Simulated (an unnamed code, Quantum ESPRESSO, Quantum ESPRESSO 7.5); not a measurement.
## 1T-TiSSe, 1 layer in a field-effect set-up

How rigid are the bands of 1T-TiSSe, 1 layer under field-effect doping?

Program: Quantum ESPRESSO 7.5. Level of theory: plane-wave DFT, PBE, GBRV ultrasoft pseudopotentials (geometry by the unnamed code with PAW datasets; geometry under PBE). Results are calculated unless marked as measured.

## 1. The starting structure

The cell holds 3 atoms: 1 Se, 1 Ti and 1 S. Cell: a = 3.475 Å, b = 3.475 Å, c = 25.255 Å, α = 90.0°, β = 90.0°, γ = 120.0°. It derives from TiSSe. Vacuum lies along c.

This sheet is a model structure: its symmetry is held, and its stability is not tested here.

## 2. Relaxation with the unnamed code

A relaxation in the unnamed code fixes the structure of this slab for the runs on it.

Input file input.yaml:

```yaml
crystal:
  lattice:
    - [3.475, 0.0, 0.0]
    - [-1.7375, 3.0094382782, 0.0]
    - [0.0, 0.0, 25.2548114502]
  atoms:
    - { symbol: Se, position: [0.6666666667, 0.3333333333, 0.4355605672] }
    - { symbol: Ti, position: [0.0, 0.0, 0.5047171734] }
    - { symbol: S, position: [0.3333333333, 0.6666666667, 0.5644394328] }
kpoints:
  mp_grid: { grid: [12, 12, 1] }
hamiltonian:
  xc: pbe
scf:
  occupations: { method: fermi_dirac, width: 0.05 }
  convergence: { dr2_threshold: 1.0e-08 }
efield:
  axis: 3
  dipole_correction: true
  ramp_position: 0.97
  ramp_width: 0.04
relax:
  f_tol: 0.01
  cell: { fix: [c, alpha, beta] }
output:
  write_potential: true
  write_density: true
  volumetric_format: npy
```

Launch:

```sh
$ dft run input.yaml --threads 4 --pin off --max-ram 8192MiB --backend cpu --events-out ev --progress --plain --runs-dir out
```

Numbers of over 12 decimals in the logs are rounded to 6 here.

The program printed:

```text
Warning: relax.cell: scf.convergence.dr2_threshold = 1e-8 eV is looser than the 3e-10 eV advised for a relaxation that steers and ends on the stress (1e-10 eV for each atom of the cell: 3). What an SCF threshold leaves in a stress goes as its square root, and in the free energy as the threshold itself, and one threshold admits the most on a small cell: [figures from the program's tests cut] Set scf.convergence.dr2_threshold to 3e-10 eV or tighter. The threshold is an SCF's pass mark: one that does not reach it within its budget of iterations ends unconverged, or closes short of it on a stop that the run arms, and scf.convergence.dr2_threshold's page says what that costs each kind of run
Engine: dft, aarch64-unknown-linux-gnu
Pseudopotentials: kind: paw
Pseudopotential: Se, paw, valence charge 16, recommended cutoff 420 eV (normal), Se.paw
Pseudopotential: Ti, paw, valence charge 12, recommended cutoff 420 eV (normal), Ti.paw
Pseudopotential: S, paw, valence charge 6, recommended cutoff 420 eV (normal), S.paw
Functional definition: PBE
  parameter kappa = 0.804
  parameter beta = 0.066725
  exchange = pbe_x(kappa = kappa, mu = beta*pi^2/3)
  correlation = pbe_c(beta = beta)
Crystal: 3 atoms, lattice volume = 264.110 Å³
Basis set: ecut = 420 eV, 5143 PW (Γ), exchange–correlation on 48×48×360 points (8 copies of the dense FFT grid, shifted against one another)
Bands: 21, of which v1, the nominal top of the filled ones, is band 17 counted from 1 (16 counted from 0)
Symmetry: 6 space group operations
Space group: P3m1 (ITA 156), of the structure as read, at distance tolerance 6.4e-5 Å
k-points: 19 of 144 (time reversal used)
Non-local potential: Se, projectors of the file, l = 0: 2, l = 1: 2, l = 2: 3, l = 3: 1
Non-local potential: Ti, projectors of the file, l = 0: 3, l = 1: 2, l = 2: 3, l = 3: 1
Non-local potential: S, projectors of the file, l = 0: 2, l = 1: 2, l = 2: 2
PAW form: soft (Blöchl's): semilocal exchange-correlation on the pseudo side does not see the compensation charge
PAW one-centre angular grid: Se, 590 points (default); XC on 64 Gauss nodes
PAW one-centre angular grid: Ti, 590 points (default); XC on 64 Gauss nodes
PAW one-centre angular grid: S, 110 points (default); XC on 64 Gauss nodes
Initial density: superposition of atomic densities (neutral atoms: chi_scale 0, normalization atom), corrected by the library's trained network
Initial wavefunctions: pseudopotential atomic-orbital guess
Functional: x = pbe(κ = 0.804, μ = 0.219515), c = pbe(β = 0.066725)
SCF iter   1: F=—  HF=-8874.259804 eV  |F-HF|=—  |Δ(HF+E_count)|=         —  Δρ=2.08e-3  dr2=1.31e-1  ethr=1.77e-3  p=-0.045 e·Å  D=-3.11e-2 V/Å  ΔV_dip=0.78 eV  dr2_dipole=2.79e-2  V_vac-E_F(+/−)=6.02/5.23 eV  ⟨swp⟩=7.8  Hψ=2114  notcnv=0
efield: sawtooth ramp at fractional position 0.9700 (set: `efield.ramp_position`, or a place that a band, a saddle search or an elastic batch's reference lends), width 0.0400; the density the first Hamiltonian is built on has a dipole p = -0.045 e·Å; the dipole correction subtracts the counter field D = -3.11e-2 V/Å, which shifts the + side's vacuum level by +0.78 eV against the − side's; the planar-averaged density in the ramp window peaks in size at 6.6e-6 e/Å³
preconditioner: auto → LDOS  [metal: Δε(μ)=0.048 eV  Ē_g=6.467 eV  σ=0.050 eV  W_gap=0.23  n_scr=14 (ndim 8)  ℏωp=9.1 eV  f_vac=0.726  D(μ)=1.10/eV (n_scr^D=6)  β→1.0]
SCF iter   2: F=—  HF=-8874.269477 eV  |F-HF|=—  |Δ(HF+E_count)|=   9.67e-3  Δρ=3.01e-3  dr2=2.20e-1  ethr=3.85e-4  p=0.011 e·Å  D=7.52e-3 V/Å  ΔV_dip=-0.19 eV  dr2_dipole=4.51e-2  V_vac-E_F(+/−)=5.56/5.75 eV  ⟨swp⟩=2.5  Hψ=676  notcnv=0
SCF iter   3: F=—  HF=-8874.251462 eV  |F-HF|=—  |Δ(HF+E_count)|=   1.80e-2  Δρ=9.98e-4  dr2=2.28e-2  ethr=3.85e-4  p=-0.011 e·Å  D=-7.34e-3 V/Å  ΔV_dip=0.19 eV  dr2_dipole=4.92e-3  V_vac-E_F(+/−)=5.66/5.48 eV  ⟨swp⟩=2.0  Hψ=520  notcnv=0
SCF iter   4: F=—  HF=-8874.249468 eV  |F-HF|=—  |Δ(HF+E_count)|=   1.99e-3  Δρ=1.76e-4  dr2=1.55e-4  ethr=6.70e-5  p=-0.021 e·Å  D=-1.46e-2 V/Å  ΔV_dip=0.37 eV  dr2_dipole=5.62e-6  V_vac-E_F(+/−)=5.74/5.38 eV  ⟨swp⟩=2.0  Hψ=463  notcnv=0
SCF iter   5: F=—  HF=-8874.249566 eV  |F-HF|=—  |Δ(HF+E_count)|=   9.86e-5  Δρ=3.63e-5  dr2=2.08e-6  ethr=4.56e-7  p=-0.020 e·Å  D=-1.40e-2 V/Å  ΔV_dip=0.35 eV  dr2_dipole=1.56e-8  V_vac-E_F(+/−)=5.73/5.37 eV  ⟨swp⟩=2.0  Hψ=550  notcnv=0
SCF iter   6: F=—  HF=-8874.249532 eV  |F-HF|=—  |Δ(HF+E_count)|=   3.41e-5  Δρ=1.20e-5  dr2=5.94e-7  ethr=6.13e-9  p=-0.021 e·Å  D=-1.41e-2 V/Å  ΔV_dip=0.36 eV  dr2_dipole=5.32e-9  V_vac-E_F(+/−)=5.73/5.37 eV  ⟨swp⟩=2.2  Hψ=711  notcnv=0
SCF iter   7: F=—  HF=-8874.249533 eV  |F-HF|=—  |Δ(HF+E_count)|=   9.44e-7  Δρ=3.16e-6  dr2=2.26e-8  ethr=1.75e-9  p=-0.020 e·Å  D=-1.40e-2 V/Å  ΔV_dip=0.35 eV  dr2_dipole=1.24e-9  V_vac-E_F(+/−)=5.73/5.37 eV  ⟨swp⟩=3.0  Hψ=756  notcnv=0
SCF iter   8: F=-8874.249533 eV  HF=-8874.249533 eV  |F-HF|=1.72e-8  |Δ(HF+E_count)|=   1.18e-7  Δρ=8.44e-7  dr2=2.51e-9  ethr=2.94e-11  p=-0.020 e·Å  D=-1.40e-2 V/Å  ΔV_dip=0.35 eV  dr2_dipole=1.63e-10  V_vac-E_F(+/−)=5.73/5.37 eV  ⟨swp⟩=9.1  Hψ=2498  notcnv=0
SCF 1 converged in 8 iterations: F = -8874.249533 eV  dr2 = 2.51e-9
  greatest PAW one-centre occupation: 1.000 electrons in one spin orbital (limit 2), on the Se atom at site 0 (counted from 0), in its partial waves of l = 2
relax step   1: F+E_penalty+E_count = -8874.24953338 eV  Δ(F+E_penalty+E_count) = +0.000e0 eV  max|allowed force component| = 1.592e0 eV/Å  Δτ_max = 0.0000 Å  P = -1.713 GPa  Ω = 264.110 Å³  fix = [c, alpha, beta]  reactions: c -2.757 GPa  (8 SCF iters, accepted)
Crystal: 3 atoms, lattice volume = 264.233 Å³
Initial density: handed on by an earlier stage of this run
Initial wavefunctions: those handed on with the density
iter 1 solved again at ethr=8.03e-4 eV; its pass at ethr=3.10e-3 eV (dr2=2.73e-1 eV) is discarded
SCF iter   1: F=—  HF=-8874.473210 eV  |F-HF|=—  |Δ(HF+E_count)|=         —  Δρ=6.38e-3  dr2=2.83e-1  ethr=8.03e-4  p=-0.020 e·Å  D=-1.40e-2 V/Å  ΔV_dip=0.35 eV  dr2_dipole=2.43e-3  V_vac-E_F(+/−)=5.86/5.50 eV  ⟨swp⟩=1.3  Hψ=2436  notcnv=0
[...]
SCF iter   6: F=—  HF=-8874.466468 eV  |F-HF|=—  |Δ(HF+E_count)|=   5.74e-5  Δρ=1.57e-5  dr2=5.94e-7  ethr=1.70e-8  p=-0.007 e·Å  D=-4.56e-3 V/Å  ΔV_dip=0.12 eV  dr2_dipole=5.25e-8  V_vac-E_F(+/−)=5.55/5.43 eV  ⟨swp⟩=2.6  Hψ=698  notcnv=0
SCF iter   7: F=—  HF=-8874.466468 eV  |F-HF|=—  |Δ(HF+E_count)|=   5.40e-7  Δρ=3.89e-6  dr2=2.89e-8  ethr=1.75e-9  p=-0.007 e·Å  D=-4.60e-3 V/Å  ΔV_dip=0.12 eV  dr2_dipole=8.67e-11  V_vac-E_F(+/−)=5.55/5.43 eV  ⟨swp⟩=2.2  Hψ=566  notcnv=0
SCF iter   8: F=-8874.466468 eV  HF=-8874.466468 eV  |F-HF|=8.16e-9  |Δ(HF+E_count)|=   7.01e-8  Δρ=9.88e-7  dr2=2.40e-9  ethr=2.94e-11  p=-0.007 e·Å  D=-4.59e-3 V/Å  ΔV_dip=0.12 eV  dr2_dipole=2.67e-11  V_vac-E_F(+/−)=5.55/5.43 eV  ⟨swp⟩=9.2  Hψ=2570  notcnv=0
SCF 3 converged in 8 iterations: F = -8874.466468 eV  dr2 = 2.40e-9
relax step   3: F+E_penalty+E_count = -8874.46646822 eV  Δ(F+E_penalty+E_count) = -3.268e-2 eV  max|allowed force component| = 1.678e-1 eV/Å  Δτ_max = 0.0607 Å  P = -0.095 GPa  Ω = 264.271 Å³  energy of the carried Pulay correction = -2.206e-6 eV  fix = [c, alpha, beta]  reactions: c -0.142 GPa  (8 SCF iters, accepted)
[...]
relax step   4: F+E_penalty+E_count = -8874.46798421 eV  Δ(F+E_penalty+E_count) = -1.516e-3 eV  max|allowed force component| = 5.805e-2 eV/Å  Δτ_max = 0.0087 Å  P = -0.017 GPa  Ω = 264.290 Å³  energy of the carried Pulay correction = -2.475e-6 eV  fix = [c, alpha, beta]  reactions: c -0.032 GPa  (7 SCF iters, accepted)
[...]
relax step   5: F+E_penalty+E_count = -8874.46815090 eV  Δ(F+E_penalty+E_count) = -1.667e-4 eV  max|allowed force component| = 1.307e-3 eV/Å  Δτ_max = 0.0037 Å  P = +0.004 GPa  Ω = 264.422 Å³  energy of the carried Pulay correction = -4.276e-6 eV  fix = [c, alpha, beta]  reactions: c +0.001 GPa  (6 SCF iters, accepted)
Initial wavefunctions: pseudopotential atomic-orbital guess (no wavefunctions were taken with the density)
iter 1 solved again at ethr=1.44e-7 eV; its pass at ethr=3.10e-3 eV (dr2=4.91e-5 eV) is discarded
SCF iter   1: F=—  HF=-8874.467656 eV  |F-HF|=—  |Δ(HF+E_count)|=         —  Δρ=3.46e-5  dr2=7.93e-8  ethr=1.44e-7  p=-0.003 e·Å  D=-2.30e-3 V/Å  ΔV_dip=0.06 eV  dr2_dipole=4.43e-10  V_vac-E_F(+/−)=5.49/5.44 eV  ⟨swp⟩=4.0  Hψ=3330  notcnv=0
efield: sawtooth ramp at fractional position 0.9700 (set: `efield.ramp_position`, or a place that a band, a saddle search or an elastic batch's reference lends), width 0.0400; the density the first Hamiltonian is built on has a dipole p = -0.003 e·Å; the dipole correction subtracts the counter field D = -2.30e-3 V/Å, which shifts the + side's vacuum level by +0.06 eV against the − side's; the planar-averaged density in the ramp window peaks in size at 4.2e-6 e/Å³
preconditioner: auto → LDOS  [insulator: Δε(μ)=0.189 eV  Ē_g=6.814 eV  σ=0.050 eV  W_gap=0.63  n_scr=14 (ndim 8)  ℏωp=9.1 eV  f_vac=0.738  D(μ)=0.56/eV (n_scr^D=4)  ε∞_Penn≈2.8  β→1.0]
SCF iter   2: F=—  HF=-8874.468157 eV  |F-HF|=—  |Δ(HF+E_count)|=   5.00e-4  Δρ=4.32e-6  dr2=1.64e-7  ethr=2.33e-10  p=-0.003 e·Å  D=-2.32e-3 V/Å  ΔV_dip=0.06 eV  dr2_dipole=8.22e-9  V_vac-E_F(+/−)=5.49/5.44 eV  ⟨swp⟩=3.4  Hψ=890  notcnv=0
SCF iter   3: F=—  HF=-8874.468157 eV  |F-HF|=—  |Δ(HF+E_count)|=   1.98e-8  Δρ=6.27e-6  dr2=3.88e-7  ethr=2.33e-10  p=-0.003 e·Å  D=-2.29e-3 V/Å  ΔV_dip=0.06 eV  dr2_dipole=3.53e-8  V_vac-E_F(+/−)=5.49/5.44 eV  ⟨swp⟩=2.1  Hψ=542  notcnv=0  recentre
SCF iter   4: F=-8874.468157 eV  HF=-8874.468156 eV  |F-HF|=7.16e-7  |Δ(HF+E_count)|=   7.46e-7  Δρ=4.85e-7  dr2=2.87e-9  ethr=2.94e-11  p=-0.003 e·Å  D=-2.31e-3 V/Å  ΔV_dip=0.06 eV  dr2_dipole=5.04e-10  V_vac-E_F(+/−)=5.49/5.44 eV  ⟨swp⟩=9.8  Hψ=3003  notcnv=0
SCF 6 converged in 4 iterations: F = -8874.468157 eV  dr2 = 2.87e-9
relax step   6: F+E_penalty+E_count = -8874.46815677 eV  Δ(F+E_penalty+E_count) = -5.876e-6 eV  max|allowed force component| = 1.326e-3 eV/Å  Δτ_max = 0.0000 Å  P = +0.004 GPa  Ω = 264.422 Å³  fix = [c, alpha, beta]  reactions: c +0.002 GPa  stress off target by 4.84e-3 GPa on what of the cell is left free  SCF on the basis re-selected at this cell (its energy is not comparable with the rows above)  (4 SCF iters)
basis re-selected at this cell: Δ(F+E_penalty+E_count) = -5.876e-6 eV, ΔP = +0.000 GPa vs the last step (what re-selecting the basis moved, of the pressure what is left beyond the Pulay correction that the steps carried, after the strain that the cell walked since its last selection, with what the two solves' SCF thresholds leave and, on support functions, any second-order correction that the steps lacked; it is no m [...]
WARN: The input density's exchange-correlation potential varies sharply where the density is thin. Do not read a vacuum level from v_tot or v_xc, or from such a field of the output density. On a cell that repeats whose density bears no net charge and no dipole along the vacuum's axis use v_es (v_loc + v_h of the components); under efield.dipole_correction with no amplitude use v_es + v_field, which holds any external [...]
SCF converged after 4 iterations
Free energy (F): -8874.468157 eV
Harris-Foulkes:  -8874.468156 eV  (|F-HF|=7.16e-7)
Internal energy: -8874.463302 eV  (E = F + TS)
E sigma→0 (E₀):  -8874.465729 eV
Entropy (-TS):   -0.004855 eV (-1.618 meV/atom)
Fermi energy:    -2.153639 eV
Dipole field:    D = -0.002282 V/Å  (p = -0.003335 e·Å, saw-weighted, corrected)
Work function:   Φ+ = 5.4943 eV   Φ− = 5.4366 eV
Levels:          The Fermi level and band energies are counted from a zero that moves with the ramp; work functions are not
--- Per-component energies (eV) ---
  E_band       = -947.059545
  E_kinetic    = 496.633205
  E_local      = -32517.649759  (includes V_loc(G=0)·N_el)
  E_nonlocal   = -561.148248
  E_hartree    = 15949.036938
  E_xc         = -299.312366
  E_vxc        = -308.180894  (∫ρ·V_xc dr)
  E_paw        = -3557.912670  (= ΣΔE_a)
  E_vpaw       = 45.225788  (= ΣTr[D̂ρ^β])
  E_aug_tail   = -0.000483  (compensation charges beyond the density's cutoff)
  E_efield     = 0.000004  (sawtooth field / dipole correction)
  E_vefield    = -0.010887  (∫n·V_field dr)
  E_ewald      = 11615.890079
  E_smearing   = -0.004855  (= −TS)
  E_closure    = -0.000000  (closes the sum)
  Σ components = -8874.468157   (vs F -8874.468157, Δ=0.00e0)
--- Forces (eV/Å), atoms counted from 1 ---
  atom   1  Se     0.00000000     0.00000000    -0.00133339
  atom   2  Ti     0.00000000    -0.00000000     0.00084525
  atom   3  S      0.00000000    -0.00000000     0.00046545
  max |Σ_I F_I| component: 2.27e-5 eV/Å
--- Stress (GPa, compression-positive) ---
        0.004843      -0.000000       0.000000
        0.000000       0.004843      -0.000000
        0.000000      -0.000000       0.001731
  P = ⅓ Tr σ = 0.0038 GPa (0.038 kbar)
--- Band table (eV; the first three rows and the last of 19) ---
  k-point 0: bands = [... 13 lower, -4.8668, -3.6876, -1.8184, -1.8184, -1.7369, -1.7369, -1.1486, 1.3646]
  k-point 1: bands = [... 13 lower, -4.8469, -3.4956, -2.6116, -2.3052, -1.5603, -1.2741, -0.9353, 1.0214]
  k-point 2: bands = [... 13 lower, -4.8042, -3.8056, -3.2100, -2.7632, -1.6435, -0.9034, -0.7137, 0.5681]
  k-point 18: bands = [... 13 lower, -6.1203, -4.8834, -4.5927, -4.4637, -1.0862, -0.7852, -0.6406, 0.6860]
--- Relaxed structure (5 steps of the walk, 5 accepted, 1 SCFs on fresh bases) ---
  F+E_penalty+E_count = -8874.46815677 eV   max|allowed force component| = 1.326e-3 eV/Å   (the final SCF, on the basis selected at the relaxed cell)
  cell:  # Å, volume = 264.4221 Å³
    - [3.477055, 0, 0]
    - [-1.738527, 3.011218, 0]
    - [0, 0, 25.2548114502]
  atoms:
    - { symbol: Se, position: [0.666667, 0.333333, 0.441046] }
    - { symbol: Ti, position: [6.109170024315497e-19, 0, 0.505373] }
    - { symbol: S, position: [0.333333, 0.666667, 0.558298] }
```

Wall time 12 s (4 threads of Arm Neoverse V2, shared host); peak memory 0.58 GiB; 47 s of CPU time.

The steps of the relaxation:

```
step  energy less that of the first step (eV)  largest force component (eV/Å)  pressure (GPa)  volume (Å³)
   1                                   0.0000                          1.5917           -1.71       264.11
   2                                  -0.1843                          0.8126            0.60       264.23
   3                                  -0.2169                          0.1678           -0.09       264.27
   4                                  -0.2185                          0.0580           -0.02       264.29
   5                                  -0.2186                          0.0013            0.00       264.42
  6*                                  -0.2186                          0.0013            0.00       264.42
```

Relaxation steps marked * repeat the geometry before them on a plane-wave basis chosen anew for their cell, so energy and pressure can jump there.

Forces are held to the 6 operations that the run works with; a distortion that breaks them can't arise in this run.

```
cell as run  before  after  change
      a (Å)   3.475  3.477  +0.1 %
      b (Å)   3.475  3.477  +0.1 %
```

The atoms that moved most (Å, along periodic axes as changes of fractional coordinates times the final cell, across vacuum about the mean position):

```
atom     dx     dy      dz  length
  S3  0.000  0.000  -0.155   0.155
 Se1  0.000  0.000   0.139   0.139
 Ti2  0.000  0.000   0.017   0.017
```

The relaxed structure:

```cif
data_structure
_symmetry_space_group_name_H-M 'P 1'
_symmetry_Int_Tables_number 1
_cell_length_a 3.4771
_cell_length_b 3.4771
_cell_length_c 25.2548
_cell_angle_alpha 90.000
_cell_angle_beta 90.000
_cell_angle_gamma 120.000
_cell_volume 264.42
loop_
_atom_site_label
_atom_site_type_symbol
_atom_site_fract_x
_atom_site_fract_y
_atom_site_fract_z
_atom_site_occupancy
Se1 Se 0.66667 0.33333 0.44105 1
Ti2 Ti 0.00000 0.00000 0.50537 1
S3 S 0.33333 0.66667 0.55830 1
```

This step gave:

- free energy: -8874.4682 eV
- energy at zero smearing: -8874.4657 eV
- smearing term TS: 0.004855 eV
- Fermi energy: -2.154 eV
- symmetry operations: 6
- work function of the upper face: 5.494 eV
- work function of the lower face: 5.437 eV
- dipole along the normal: -0.003335 e·Å

(Part 1 of 7 ends here.)

[Logs are printed without paths, hosts, clocks, repeated set-up lines and the standing remarks that a program may print on its own settings, such as how far it seeks lower states.]

[Hosts, paths, dates, database ids (printed as entryN), source tags and the programs' standing remarks are cut or masked in the printed files.]

[Maps of the electrostatic potential energy from the unnamed code leave out the sawtooth potential of an applied field or a dipole correction, so their vacuum need not be flat; planar profiles and work functions include it.]
